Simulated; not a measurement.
# TaC/AlN/NbN: conductance against the thickness of the layer, part 4 of 7

How fast does the current through TaC/AlN/NbN fall with each added layer? The lower electrode is TaC rock salt(001), the upper one NbN rock salt(001); the barrier is AlN zinc blende(001) (Al and Al faces). In the first transport cell, after relaxation, the nearest pair of electrode and barrier is C–Al at 2.80 Å, at a slant, at the lower face and N–Al at 3.28 Å, at a slant, at the upper one. All share a net of side 3.168 Å, which strains the lower electrode by +0.0 %, the upper one by +1.4 % and the barrier by +1.8 %, against typed lattice constants near PBE's. The first steps treat the bulk electrodes alone.

PBE DFT, plane waves, PAW files (the session's first sound run).

So far, transmission at the Fermi level (a spin, zone mean): step 5 (transmission over a wide range of energy) 0.00224. Also channels of the lower lead: step 5 1.12.

## Step 6: Conductance on a fine mesh, atomic planes in the barrier 5, gap between the electrodes 9.6 Å

Level of this step: PBE DFT, plane waves, PAW files; ballistic transmission by layer matching between semi-infinite leads.

System of this step: TaC/AlN/NbN. The cell holds 53 atoms: 12 C, 12 Ta, 3 Al, 14 N and 12 Nb. Cell: a = 3.168 Å, b = 3.168 Å, c = 72.427 Å, α = 90.0°, β = 90.0°, γ = 90.0°. Regions: left electrode, 24 atoms (12 C and 12 Ta); barrier, 5 atoms (3 Al and 2 N); right electrode, 24 atoms (12 N and 12 Nb). Vacuum lies along c.

The conductance needs T(E) within ten thermal energies of the Fermi level, on steps under 1.5 kT, and a finer mesh (26×26), since the current can rest on few wavevectors.

Contents of input.yaml:

```yaml
crystal:
  lattice:
    - [3.168, 0.0, 0.0]
    - [0.0, 3.168, 0.0]
    - [0.0, 0.0, 72.4270111533]
  atoms:
    - { symbol: C, position: [0.5, 0.5, 0.0966490248] }
    - { symbol: Ta, position: [0.0, 0.0, 0.0966490248] }
    - { symbol: C, position: [0.0, 0.0, 0.1275652279] }
    - { symbol: Ta, position: [0.5, 0.5, 0.1275652279] }
    - { symbol: C, position: [0.5, 0.5, 0.1584814309] }
    - { symbol: Ta, position: [0.0, 0.0, 0.1584814309] }
    - { symbol: C, position: [0.0, 0.0, 0.1893976339] }
    - { symbol: Ta, position: [0.5, 0.5, 0.1893976339] }
    - { symbol: C, position: [0.5, 0.5, 0.2203138369] }
    - { symbol: Ta, position: [0.0, 0.0, 0.2203138369] }
    - { symbol: C, position: [0.0, 0.0, 0.2512300399] }
    - { symbol: Ta, position: [0.5, 0.5, 0.2512300399] }
    - { symbol: C, position: [0.5, 0.5, 0.2821462429] }
    - { symbol: Ta, position: [0.0, 0.0, 0.2821462429] }
    - { symbol: C, position: [0.0, 0.0, 0.3130624459] }
    - { symbol: Ta, position: [0.5, 0.5, 0.3130624459] }
    - { symbol: C, position: [0.5, 0.5, 0.3439786489] }
    - { symbol: Ta, position: [0.0, 0.0, 0.3439786489] }
    - { symbol: C, position: [0.0, 0.0, 0.3748948519] }
    - { symbol: Ta, position: [0.5, 0.5, 0.3748948519] }
    - { symbol: C, position: [0.5, 0.5, 0.405811055] }
    - { symbol: Ta, position: [0.0, 0.0, 0.405811055] }
    - { symbol: C, position: [0.0, 0.0, 0.4375759147] }
    - { symbol: Ta, position: [0.5, 0.5, 0.4358740143] }
    - { symbol: Al, position: [0.5, 0.0, 0.4694212284] }
    - { symbol: "N", position: [0.0, 0.0, 0.4844768536] }
    - { symbol: Al, position: [0.0, 0.5, 0.4991686122] }
    - { symbol: "N", position: [0.5, 0.5, 0.5141960759] }
    - { symbol: Al, position: [0.5, 0.0, 0.5296090117] }
    - { symbol: "N", position: [0.0, 0.0, 0.5692265457] }
    - { symbol: Nb, position: [0.5, 0.5, 0.5693681108] }
    - { symbol: "N", position: [0.5, 0.5, 0.5992355736] }
    - { symbol: Nb, position: [0.0, 0.0, 0.5992355736] }
    - { symbol: "N", position: [0.0, 0.0, 0.6296471138] }
    - { symbol: Nb, position: [0.5, 0.5, 0.6296471138] }
    - { symbol: "N", position: [0.5, 0.5, 0.6600586539] }
    - { symbol: Nb, position: [0.0, 0.0, 0.6600586539] }
    - { symbol: "N", position: [0.0, 0.0, 0.6904701941] }
    - { symbol: Nb, position: [0.5, 0.5, 0.6904701941] }
    - { symbol: "N", position: [0.5, 0.5, 0.7208817342] }
    - { symbol: Nb, position: [0.0, 0.0, 0.7208817342] }
    - { symbol: "N", position: [0.0, 0.0, 0.7512932744] }
    - { symbol: Nb, position: [0.5, 0.5, 0.7512932744] }
    - { symbol: "N", position: [0.5, 0.5, 0.7817048145] }
    - { symbol: Nb, position: [0.0, 0.0, 0.7817048145] }
    - { symbol: "N", position: [0.0, 0.0, 0.8121163547] }
    - { symbol: Nb, position: [0.5, 0.5, 0.8121163547] }
    - { symbol: "N", position: [0.5, 0.5, 0.8425278949] }
    - { symbol: Nb, position: [0.0, 0.0, 0.8425278949] }
    - { symbol: "N", position: [0.0, 0.0, 0.872939435] }
    - { symbol: Nb, position: [0.5, 0.5, 0.872939435] }
    - { symbol: "N", position: [0.5, 0.5, 0.9033509752] }
    - { symbol: Nb, position: [0.0, 0.0, 0.9033509752] }
kpoints:
  mp_grid: { grid: [8, 8, 1] }
scf:
  occupations: { method: fermi_dirac, width: 0.1 }
  max_iter: 150
hamiltonian:
  xc: pbe
output:
  transmission:
    kmesh: [26, 26]
    e_range: [-0.26, 0.27]
    de: 0.0375
    leads: [[10, 12], [41, 43]]
```

Launch:

```console
dft run input.yaml --threads 4 --pin off --max-ram 12288MiB --backend cpu --events-out ev --progress --plain --runs-dir out
```

Numbers of over 12 decimals in the logs are rounded to 6 here.

Log:

```text
[...]
Crystal: 53 atoms, lattice volume = 726.894 Å³
Basis set: ecut = 420 eV, 14291 PW (Γ)
Bands: 273, of which v1, the nominal top of the filled ones, is band 220 counted from 1 (219 counted from 0)
Symmetry: 4 space group operations
[...]
k-points: 25 of 64
[...]
SCF iter   1: F=—  HF=-183852.279773 eV  |F-HF|=—  |Δ(HF+E_count)|=         —  Δρ=7.06e-3  dr2=6.54e1  ethr=1.77e-3  ⟨swp⟩=7.6  Hψ=30852  notcnv=0  defer=10
[...]
SCF iter   9: F=-183852.034750 eV  HF=-183852.034750 eV  |F-HF|=5.12e-8  |Δ(HF+E_count)|=   3.81e-9  Δρ=1.31e-6  dr2=6.34e-8  ethr=2.28e-11  ⟨swp⟩=11.6  Hψ=21637  notcnv=0
SCF 1 converged in 9 iterations: F = -183852.034750 eV  dr2 = 6.34e-8
[...]
transmission: 1294 of 12936 steps passed
transmission: 2588 of 12936 steps passed
[...]
transmission: 12936 of 12936 steps passed
SCF converged after 9 iterations
Free energy (F): -183852.034750 eV
[...]
Internal energy: -183851.264004 eV  (E = F + TS)
E sigma→0 (E₀):  -183851.649377 eV
Entropy (-TS):   -0.770746 eV (-14.542 meV/atom)
Fermi energy:    14.564234 eV
[...]
--- Band table (eV; the first three rows and the last of 25) ---
  k-point 0: bands = [... 216 lower, 12.8313, 12.8517, 12.9216, 12.9243, 13.0319, 13.1347, 13.1441, 13.1494, ... 49 higher]
  k-point 1: bands = [... 216 lower, 13.0411, 13.1067, 13.1636, 13.2556, 13.2817, 13.2860, 13.3593, 13.4290, ... 49 higher]
  k-point 2: bands = [... 216 lower, 13.9866, 14.0049, 14.0429, 14.0653, 14.1236, 14.1587, 14.2736, 14.2874, ... 49 higher]
  k-point 24: bands = [... 216 lower, 13.8461, 13.9879, 13.9946, 14.0434, 14.0746, 14.3072, 14.6800, 14.7322, ... 49 higher]
--- Transmission ---
  basis      : 89 plane waves across, 66 finite elements along
  points     : 196, standing for a mesh of 26 x 26
  filling    : by the input's occupations and mesh, since the crystals that have channels conduct as metals do. If one of these is a semiconductor, that mesh has misplaced its level
[...]
filled         : 61.9 meV over the level at which it is neutral
    channels       : 1.331361e0 a spin
    conductance    : 9.9550e14 S/m² at 300 K; may be off by some 0.0 % by where its bands' edges are placed, 6.6 % from the k-mesh, 3.9 % from the distance to neutral
    slowest decay  : 0.0642 /Å at (0.1538, 0.0769)
[...]
filled         : 2.0 meV under the level at which it is neutral
    channels       : 1.931953e0 a spin
[...]
slowest decay  : 0.0019 /Å at (0.0769, 0.3077)
  junction   : crystal 0 to crystal 1, 18.62 to 52.61 Å
    transmission   : 7.908358e-2 a spin
    conductance    : 6.0543e13 S/m² at 300 K (5.6097e13 on every other point, 6.0749e13 on every other energy)
    error estimate : 0.3 % from the energy spacing and 0.0 % from band edges of the leads and from resonances (wavevectors taken as independent; lower de), 20.9 % from the k-mesh, 10.4 % from the steps of its leads' Hamiltonians or their offsets (lay more layers), 8.6 % from the distance to neutral
    resistance     : 1.5684e-2 Ω µm² beyond half of each lead's own
```

Wall time 16 min (4 threads of Arm Neoverse V1, shared host); peak memory 5.9 GiB.

Numbers from this step:

- free energy: -183852.0348 eV
- Fermi energy: 14.56 eV
- transmission at the Fermi level (a spin, zone mean): 0.07908
- channels of the lower lead: 1.331
- channels of the upper lead: 1.932
- potential step in the lower lead: 10.7 meV
- ballistic conductance of the lower lead: 9.96e14 S/m²
- potential step in the upper lead: 8 meV
- ballistic conductance of the upper lead: 1.51e15 S/m²
- junction conductance: 6.05e13 S/m²
- error estimates by source, in the log's order: 0.3, 0, 20.9, 10.4, 8.6 %
- resistance-area product beyond the leads: 0.01568 Ω um²

One spin. Transmission, zone mean against energy, zero at the Fermi level:

```
energy (eV)  transmission, zone mean
     -0.260                   0.0776
     -0.223                   0.0805
     -0.185                   0.0823
     -0.147                   0.0850
     -0.110                   0.0860
     -0.072                   0.0889
     -0.035                   0.0830
      0.003                   0.0791
      0.040                   0.0748
      0.077                   0.0615
      0.115                   0.0552
      0.152                   0.0470
      0.190                   0.0419
      0.228                   0.0377
      0.265                   0.0325
```

One spin. Open channels, zone mean against energy, zero at the Fermi level:

```csv
energy (eV),lower lead,upper lead
-0.260,1.15,1.79
-0.223,1.14,1.82
-0.185,1.11,1.89
-0.147,1.11,1.91
-0.110,1.17,1.98
-0.072,1.25,1.97
-0.035,1.31,2.01
0.003,1.33,1.93
0.040,1.30,1.97
0.077,1.25,1.97
0.115,1.26,2.06
0.152,1.25,2.00
0.190,1.24,2.00
0.228,1.27,2.02
0.265,1.32,1.98
```

Transmission over k1 and k2. At 0.0025 eV from the Fermi level; zeros and values more than six decades under the largest are shown at that floor.

log10 of the mean of each cell; the least values stand at a floor. Values, 12 rows by 16 columns:
```
-2.6 -1.0 -0.4 -0.5 -1.3 -2.4 -2.3 -3.4 -6.0 -2.8 -2.2 -2.1 -0.9 -0.4 -0.5 -1.5
-0.7 -0.1 -0.2 -0.9 -2.1 -3.2 -3.1 -2.2 -2.4 -2.5 -3.0 -2.8 -1.6 -0.5 -0.1 -0.2
-0.6 -0.4 -0.9 -2.2 -3.7 -4.3 -2.8 -2.3 -2.6 -2.4 -3.5 -4.2 -3.2 -1.7 -0.6 -0.4
-1.9 -1.9 -2.1 -2.9 -4.3 -3.9 -4.2 -4.1 -3.9 -4.2 -4.2 -3.9 -3.8 -2.5 -2.0 -1.8
-2.5 -2.0 -1.9 -2.5 -3.0 -4.4 -2.5 -2.3 -3.7 -2.1 -4.1 -4.1 -2.7 -2.2 -1.8 -2.2
-6.0 -3.8 -2.5 -2.7 -3.3 -4.5 -2.8 -0.6 -0.7 -1.0 -4.3 -4.4 -2.9 -2.5 -2.9 -4.6
-3.8 -2.6 -2.1 -2.5 -2.9 -4.6 -2.4 -0.6 -0.7 -1.0 -3.9 -4.3 -2.6 -2.3 -2.2 -3.0
-2.1 -1.9 -1.9 -2.6 -3.8 -3.8 -5.0 -4.7 -4.5 -4.7 -5.0 -3.8 -3.3 -2.3 -1.8 -2.0
-1.2 -1.0 -1.6 -2.6 -4.0 -4.6 -3.2 -2.8 -3.1 -2.8 -3.9 -4.7 -3.4 -2.2 -1.3 -1.0
-0.5 -0.2 -0.4 -1.6 -3.0 -3.5 -2.9 -2.1 -2.3 -2.4 -3.1 -3.4 -2.6 -1.0 -0.3 -0.2
-1.2 -0.3 -0.1 -0.6 -1.5 -2.9 -2.7 -2.7 -3.0 -2.8 -2.7 -2.4 -1.1 -0.3 -0.1 -0.6
-3.0 -2.0 -1.0 -0.8 -1.4 -2.2 -2.4 -4.2 -6.0 -3.1 -2.1 -2.1 -1.1 -0.7 -1.2 -2.8
```
Columns: k1 (b1) from -0.5 to 0.462; rows upwards: k2 (b2) from -0.5 to 0.462.

G = 6.1e13 S/m² (1/G = 0.0165 Ω µm²). The largest error estimate is 21 %, from the mesh across the current. In the worse lead the potential repeats within 11 meV, which the program lets pass, though it still puts 10 % of error on the junction's conductance through them. By hand, Landauer's formula with T at one energy: G = (e²/h) ΣT / A = 3.874e-5 S × 0.158 / 10.04 Å² = 6.1e13 S/m², with T summed over both spins. The printed value averages T over the Fermi window and is 0.99 times this.

## Step 7: Conductance, atomic planes in the barrier 7, gap between the electrodes 11.76 Å

System of this step: TaC/AlN/NbN. The cell holds 55 atoms: 12 C, 12 Ta, 4 Al, 15 N and 12 Nb. Cell: a = 3.168 Å, b = 3.168 Å, c = 74.585 Å, α = 90.0°, β = 90.0°, γ = 90.0°. Regions: left electrode, 24 atoms (12 C and 12 Ta); barrier, 7 atoms (4 Al and 3 N); right electrode, 24 atoms (12 N and 12 Nb). Vacuum lies along c.

Barrier layers are added or taken out in the middle, and the relaxed faces stay.

Contents of input.yaml:

```yaml
crystal:
  lattice:
    - [3.168, 0.0, 0.0]
    - [0.0, 3.168, 0.0]
    - [0.0, 0.0, 74.5854149688]
  atoms:
    - { symbol: C, position: [0.5, 0.5, 0.0938521292] }
    - { symbol: Ta, position: [0.0, 0.0, 0.0938521292] }
    - { symbol: C, position: [0.0, 0.0, 0.1238736579] }
    - { symbol: Ta, position: [0.5, 0.5, 0.1238736579] }
    - { symbol: C, position: [0.5, 0.5, 0.1538951867] }
    - { symbol: Ta, position: [0.0, 0.0, 0.1538951867] }
    - { symbol: C, position: [0.0, 0.0, 0.1839167154] }
    - { symbol: Ta, position: [0.5, 0.5, 0.1839167154] }
    - { symbol: C, position: [0.5, 0.5, 0.2139382442] }
    - { symbol: Ta, position: [0.0, 0.0, 0.2139382442] }
    - { symbol: C, position: [0.0, 0.0, 0.243959773] }
    - { symbol: Ta, position: [0.5, 0.5, 0.243959773] }
    - { symbol: C, position: [0.5, 0.5, 0.2739813017] }
    - { symbol: Ta, position: [0.0, 0.0, 0.2739813017] }
    - { symbol: C, position: [0.0, 0.0, 0.3040028305] }
    - { symbol: Ta, position: [0.5, 0.5, 0.3040028305] }
    - { symbol: C, position: [0.5, 0.5, 0.3340243592] }
    - { symbol: Ta, position: [0.0, 0.0, 0.3340243592] }
    - { symbol: C, position: [0.0, 0.0, 0.364045888] }
    - { symbol: Ta, position: [0.5, 0.5, 0.364045888] }
    - { symbol: C, position: [0.5, 0.5, 0.3940674167] }
    - { symbol: Ta, position: [0.0, 0.0, 0.3940674167] }
    - { symbol: C, position: [0.0, 0.0, 0.4249130432] }
    - { symbol: Ta, position: [0.5, 0.5, 0.4232603936] }
    - { symbol: Al, position: [0.5, 0.0, 0.4558367955] }
    - { symbol: "N", position: [0.0, 0.0, 0.4704567307] }
    - { symbol: Al, position: [0.0, 0.5, 0.4847233291] }
    - { symbol: "N", position: [0.5, 0.5, 0.4993215796] }
    - { symbol: Al, position: [0.5, 0.0, 0.5136900642] }
    - { symbol: "N", position: [0.0, 0.0, 0.5282546026] }
    - { symbol: Al, position: [0.0, 0.5, 0.5432215083] }
    - { symbol: "N", position: [0.5, 0.5, 0.5816925629] }
    - { symbol: Nb, position: [0.0, 0.0, 0.5818300313] }
    - { symbol: "N", position: [0.0, 0.0, 0.610833169] }
    - { symbol: Nb, position: [0.5, 0.5, 0.610833169] }
    - { symbol: "N", position: [0.5, 0.5, 0.6403646392] }
    - { symbol: Nb, position: [0.0, 0.0, 0.6403646392] }
    - { symbol: "N", position: [0.0, 0.0, 0.6698961094] }
    - { symbol: Nb, position: [0.5, 0.5, 0.6698961094] }
    - { symbol: "N", position: [0.5, 0.5, 0.6994275796] }
    - { symbol: Nb, position: [0.0, 0.0, 0.6994275796] }
    - { symbol: "N", position: [0.0, 0.0, 0.7289590497] }
    - { symbol: Nb, position: [0.5, 0.5, 0.7289590497] }
    - { symbol: "N", position: [0.5, 0.5, 0.7584905199] }
    - { symbol: Nb, position: [0.0, 0.0, 0.7584905199] }
    - { symbol: "N", position: [0.0, 0.0, 0.7880219901] }
    - { symbol: Nb, position: [0.5, 0.5, 0.7880219901] }
    - { symbol: "N", position: [0.5, 0.5, 0.8175534603] }
    - { symbol: Nb, position: [0.0, 0.0, 0.8175534603] }
    - { symbol: "N", position: [0.0, 0.0, 0.8470849305] }
    - { symbol: Nb, position: [0.5, 0.5, 0.8470849305] }
    - { symbol: "N", position: [0.5, 0.5, 0.8766164006] }
    - { symbol: Nb, position: [0.0, 0.0, 0.8766164006] }
    - { symbol: "N", position: [0.0, 0.0, 0.9061478708] }
    - { symbol: Nb, position: [0.5, 0.5, 0.9061478708] }
kpoints:
  mp_grid: { grid: [8, 8, 1] }
scf:
  occupations: { method: fermi_dirac, width: 0.1 }
  max_iter: 150
hamiltonian:
  xc: pbe
output:
  transmission:
    kmesh: [26, 26]
    e_range: [-0.26, 0.27]
    de: 0.0375
    leads: [[10, 12], [43, 45]]
```

Log:

```text
[...]
Crystal: 55 atoms, lattice volume = 748.556 Å³
Basis set: ecut = 420 eV, 14713 PW (Γ)
Bands: 279, of which v1, the nominal top of the filled ones, is band 224 counted from 1 (223 counted from 0)
Symmetry: 4 space group operations
[...]
k-points: 25 of 64
[...]
SCF iter   1: F=—  HF=-184776.441689 eV  |F-HF|=—  |Δ(HF+E_count)|=         —  Δρ=6.76e-3  dr2=6.07e1  ethr=1.77e-3  ⟨swp⟩=7.5  Hψ=31934  notcnv=0  defer=13
[...]
SCF iter  10: F=-184776.224964 eV  HF=-184776.224964 eV  |F-HF|=2.65e-8  |Δ(HF+E_count)|=   8.24e-9  Δρ=8.51e-7  dr2=3.42e-8  ethr=2.24e-11  ⟨swp⟩=11.1  Hψ=19444  notcnv=0
SCF 1 converged in 10 iterations: F = -184776.224964 eV  dr2 = 3.42e-8
[...]
transmission: 1294 of 12936 steps passed
transmission: 2588 of 12936 steps passed
[...]
transmission: 12936 of 12936 steps passed
SCF converged after 10 iterations
Free energy (F): -184776.224964 eV
[...]
Internal energy: -184775.453215 eV  (E = F + TS)
E sigma→0 (E₀):  -184775.839090 eV
Entropy (-TS):   -0.771748 eV (-14.032 meV/atom)
Fermi energy:    14.391992 eV
[...]
--- Band table (eV; the first three rows and the last of 25) ---
  k-point 0: bands = [... 220 lower, 12.6590, 12.7505, 12.7531, 12.7830, 12.8633, 12.9644, 12.9713, 12.9791, ... 51 higher]
  k-point 1: bands = [... 220 lower, 12.8690, 12.9372, 13.0174, 13.0833, 13.1107, 13.1139, 13.1871, 13.2791, ... 51 higher]
  k-point 2: bands = [... 220 lower, 13.8151, 13.8326, 13.8707, 13.8941, 13.9517, 13.9876, 14.1013, 14.1164, ... 51 higher]
  k-point 24: bands = [... 220 lower, 13.5927, 13.8185, 13.8210, 13.8723, 13.9023, 14.2022, 14.5098, 14.5598, ... 51 higher]
--- Transmission ---
  basis      : 89 plane waves across, 66 finite elements along
  points     : 196, standing for a mesh of 26 x 26
[...]
filled         : 61.8 meV over the level at which it is neutral
    channels       : 1.331361e0 a spin
[...]
slowest decay  : 0.0642 /Å at (0.1538, 0.0769)
[...]
filled         : 1.6 meV under the level at which it is neutral
    channels       : 1.931953e0 a spin
[...]
slowest decay  : 0.0021 /Å at (0.0769, 0.3077)
  junction   : crystal 0 to crystal 1, 18.62 to 54.77 Å
    transmission   : 2.226874e-2 a spin
[...]
resistance     : 6.0945e-2 Ω µm² beyond half of each lead's own
```

Run time: 19 min. Hardware: 4 threads; peak memory 6.2 GiB.

This step gave:

```
free energy                                         : -184776.2250 eV
Fermi energy                                        : 14.39 eV
transmission at the Fermi level (a spin, zone mean) : 0.02227
potential step in the lower lead                    : 10.8 meV
potential step in the upper lead                    : 8.1 meV
junction conductance                                : 1.62e13 S/m²
error estimates by source, in the log's order       : 1, 0.1, 43.2, 21.8, 37 %
resistance-area product beyond the leads            : 0.06094 Ω um²
```

One spin. Transmission, zone mean against energy, zero at the Fermi level:

| energy (eV) | transmission, zone mean |
| --- | --- |
| -0.260 | 0.0148 |
| -0.223 | 0.0193 |
| -0.185 | 0.0316 |
| -0.147 | 0.0413 |
| -0.110 | 0.0355 |
| -0.072 | 0.0314 |
| -0.035 | 0.0234 |
| 0.003 | 0.0223 |
| 0.040 | 0.0157 |
| 0.077 | 0.00974 |
| 0.115 | 0.00833 |
| 0.152 | 0.00662 |
| 0.190 | 0.00693 |
| 0.228 | 0.00930 |
| 0.265 | 0.00924 |

One spin. The open channels, zone mean by energy, zero at the Fermi level:

(Unchanged from step 6.)

Transmission over k1 and k2. At 0.0025 eV from the Fermi level; zeros and values more than six decades under the largest are shown at that floor.

log10 of the mean of each cell; the least values stand at a floor. Values, 12 rows by 16 columns:
```
-2.0 -1.1 -1.0 -1.9 -2.1 -3.3 -3.3 -3.9 -5.3 -3.6 -3.5 -2.6 -2.0 -1.5 -0.9 -1.3
-0.5 -0.5 -1.1 -2.0 -3.3 -4.1 -3.2 -3.3 -4.0 -3.2 -3.5 -3.7 -2.9 -1.6 -0.8 -0.4
-2.4 -1.9 -2.1 -3.2 -4.3 -5.0 -3.5 -3.1 -3.5 -3.1 -5.3 -4.7 -4.0 -2.8 -1.9 -2.0
-3.2 -3.4 -3.6 -3.7 -4.9 -5.5 -5.0 -4.4 -4.4 -4.5 -5.5 -5.8 -4.4 -3.5 -3.7 -3.1
-3.9 -3.4 -4.0 -3.3 -3.3 -6.1 -3.2 -2.9 -4.3 -2.7 -5.0 -4.2 -3.1 -4.1 -3.7 -3.4
-6.1 -5.4 -4.0 -3.3 -3.4 -4.5 -3.4 -0.8 -1.0 -1.2 -5.2 -4.1 -3.2 -3.6 -4.5 -5.7
-4.8 -4.1 -3.9 -3.1 -3.1 -5.2 -3.1 -0.9 -1.0 -1.3 -4.8 -3.9 -2.9 -3.6 -4.0 -4.2
-3.7 -3.4 -4.1 -4.0 -4.4 -5.9 -5.9 -5.4 -5.1 -5.4 -6.1 -5.0 -4.2 -4.0 -3.7 -3.4
-2.7 -2.8 -3.0 -3.4 -4.5 -5.7 -3.8 -3.4 -3.8 -3.3 -5.4 -5.9 -4.0 -3.1 -3.0 -2.7
-0.7 -0.9 -1.5 -2.6 -3.9 -4.5 -3.6 -3.2 -3.6 -3.2 -4.3 -4.1 -3.6 -2.1 -1.2 -0.7
-0.9 -0.6 -0.9 -1.9 -2.8 -3.7 -3.0 -3.4 -4.3 -3.1 -3.3 -3.3 -2.5 -1.4 -0.7 -0.7
-2.8 -1.5 -1.2 -1.8 -1.7 -3.1 -4.0 -5.0 -6.1 -4.4 -4.0 -2.3 -1.6 -1.6 -1.2 -1.9
```
Columns: k1 (b1) from -0.5 to 0.462; rows upwards: k2 (b2) from -0.5 to 0.462.

G = 1.6e13 S/m² (1/G = 0.0618 Ω µm²), 0.27 times the step before of this kind. The largest error estimate is 43 %, from the mesh across the current. In the worse lead the potential repeats within 11 meV, which the program lets pass, though it still puts 22 % of error on the junction's conductance through them.

[end of part 4 of 7]

[Logs are printed without paths, hosts, clocks, repeated set-up lines and the standing remarks that a program may print on its own settings, such as how far it seeks lower states.]

[Hosts, paths, dates, database ids (printed as entryN), source tags and the programs' standing remarks are cut or masked in the printed files.]
